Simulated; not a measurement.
```json
{"subject": "NbSi2N4 monolayer in a perpendicular field", "lattice_ang": [[2.9502, 0.0, -0.0], [-1.4751, 2.555, -0.0], [0.0, 0.0, 25.0156]], "atoms": [["N", 0.0, 1.0, 0.3598], ["Si", 0.3333, 0.6667, 0.3799], ["N", 0.3333, 0.6667, 0.4498], ["Nb", 0.0, 1.0, 0.5], ["N", 0.3333, 0.6667, 0.5502], ["Si", 0.3333, 0.6667, 0.6201], ["N", 0.0, 1.0, 0.6402]], "method": "plane-wave DFT, PBE-D3(BJ), built-in PAW (and 1 further level or step)", "program": "unnamed code", "settings_of_one_run": "cutoff 420 eV, 18×18×1 k-mesh, smearing width 0.05 eV, collinear spin, 1 layers, stack NbSi2N4 monolayer, starting moments 0.01 0 0.01 0.35 0.01 0 0.01 μB", "cost": "9 runs, 2.9 min in all on 4 threads of Intel Xeon 6975P-C (Granite Rapids), shared host (the runs of this entry)", "notes": "The run is spin-polarised, with a total moment of 0.86 μB a cell (absolute 0.87). The program’s warnings: xc potential rough in thin density. Spin-orbit coupling is left out. The outer anions sit over the metal atoms, one of several polytypes of such layers and not the lowest for every compound.", "results": {"gap_without_field": "none", "work_function_upper_face": "5.45 eV", "equivalent_conductor_thickness_atoms_held": "7.96 Å"}}
```

[Logs are printed without paths, hosts, clocks, repeated set-up lines and the standing remarks that a program may print on its own settings, such as how far it seeks lower states.]

[Hosts, paths, dates, database ids (printed as entryN), source tags and the programs' standing remarks are cut or masked in the printed files.]

[Maps of the electrostatic potential energy from the program leave out the sawtooth potential of an applied field or a dipole correction, so their vacuum need not be flat; planar profiles and work functions include it.]
